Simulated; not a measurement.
Entries from a set of simulations; values are calculated unless marked as measured.

```xyz
8
Lattice="3.400 0.000 0.000 -1.700 2.944 0.000 0.000 0.000 8.727" Properties=species:S:1:pos:R:3 pbc="T T T" subject="(GaN)2(MgO)2 [0001] superlattice, started as wurtzite: phonons and vibrational spectra" method="DFT LDA, scalar-relativistic, plane waves, PAW" program="unnamed code" settings_of_one_run="cutoff 420 eV, 9×9×4 k-mesh, fixed occupations" cost="4 runs, 16 min in all on 4 threads of Arm Neoverse V2, shared host (the runs of this entry)" notes="The structure was built from a prototype and need not be the compound’s stable phase. The program’s warnings: field response mesh resolution. With the field response the log warns that the k mesh is coarse for the force constants too, so the frequencies may not be converged. The starting cell was built on a prototype and not taken from a measurement, so the phase need not exist. With the macroscopic field of the longitudinal modes the top of the zone-centre spectrum lies at 749 cm⁻¹, against 718 cm⁻¹ without it. Averaged over orientations, the strongest Raman line at 532 nm and 300 K is at 659 cm⁻¹, among the modes without the field; their longitudinal partners can be Raman active too. The tensors are the static, non-resonant ones, while 532 nm light (2.33 eV) lies above the computed gap. These are harmonic frequencies at zero temperature: anharmonic shifts, linewidths and thermal expansion are left out." space_group_after_relaxation_within_0p01_a="P3m1" volume_per_atom="10.9 Å³" gap_on_the_k_mesh="1.25 eV" highest_optical_mode_at_the_zone_centre_no_lo_to_term="718 cm⁻¹" top_of_the_zone_centre_spectrum_with_the_field="749 cm⁻¹" lowest_optical_zone_centre_mode="139 cm⁻¹" mean_high_frequency_dielectric_constant="4.89" mean_static_dielectric_constant="12.3" largest_born_charge_third_of_the_trace="2.95 e" imaginary_modes_at_gamma_the_only_wavevector_solved="none"
Ga    0.000    1.963   -0.280
Ga    1.700    0.981    2.191
Mg    0.000    1.963    4.204
Mg    1.700    0.981    6.179
N     0.000    1.963    1.646
N     1.700    0.981    4.093
O     0.000    1.963    6.444
O     1.700    0.981    8.249
```

[Logs are printed without paths, hosts, clocks, repeated set-up lines and the standing remarks that a program may print on its own settings, such as how far it seeks lower states.]

[Hosts, paths, dates, database ids (printed as entryN), source tags and the programs' standing remarks are cut or masked in the printed files.]
